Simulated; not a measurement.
Consider ZrS2 (1H sheet).

The cell holds 3 atoms: 1 Zr and 2 S. Its edges and angles: a = 3.575 Å, b = 3.575 Å, c = 30.263 Å, α = 90.0°, β = 90.0°, γ = 120.0°. Vacuum lies along c.

```
Zr S
1.0
    -3.09592    1.78743    0.00000
     0.00000   -3.57486    0.00000
     0.00000    0.00000   30.26341
Zr S
1 2
Cartesian
  0.0000 0.0000 9.4543
  -1.0320 -1.7874 11.0263
  -1.0320 -1.7874 7.8823
```

The structure was relaxed with PBE. The structure was generated from a model, not taken from a measurement. The runs that relaxed it are not among those shown. The program's search for lower electronic states was switched off, so nothing shows that the state found is the lowest. PAW set soft_2, made with PBE.

A constrained-RPA run (non-magnetic PBE; Zr d + anion p, bands v6 to c5, 6×6×1 mesh, medium accuracy) builds 11 functions on bands 9.5 eV wide, with 12.0 electrons in the window. The bare on-site interaction is 11.5 eV and the bare J 0.43 eV.

Q: Estimate U, U′ and J.

On the Zr d shell, U = 6.69 eV (58 % of the bare value), U′ = 6.04 eV, J = 0.33 eV.

The parent state is non-magnetic and the interaction static (zero frequency); U depends on the window and the orbitals, so it belongs to this model alone. A window that holds the anion p bands defines a model with explicit ligands; its U belongs to that model and is not the U of DFT+U.

Measured cost: 8.7 min on 4 threads of Arm Neoverse V1, shared host (SCF and constrained RPA, PBE, ZrS2, 3 atoms, k-mesh 12×12×1, cutoff 420 eV, screening k-mesh 6×6×1).

[Paths, hosts, dates, memory and timing lines, banners, echoed tables and standing remarks are left out of the program output.]

[Logs are printed without paths, hosts, clocks, repeated set-up lines and the standing remarks that a program may print on its own settings, such as how far it seeks lower states.]

[Runs of the session that timed out or met a known fault of the program may be left out.]

[Hosts, paths, dates, database ids (printed as entryN), source tags and the programs' standing remarks are cut or masked in the printed files.]
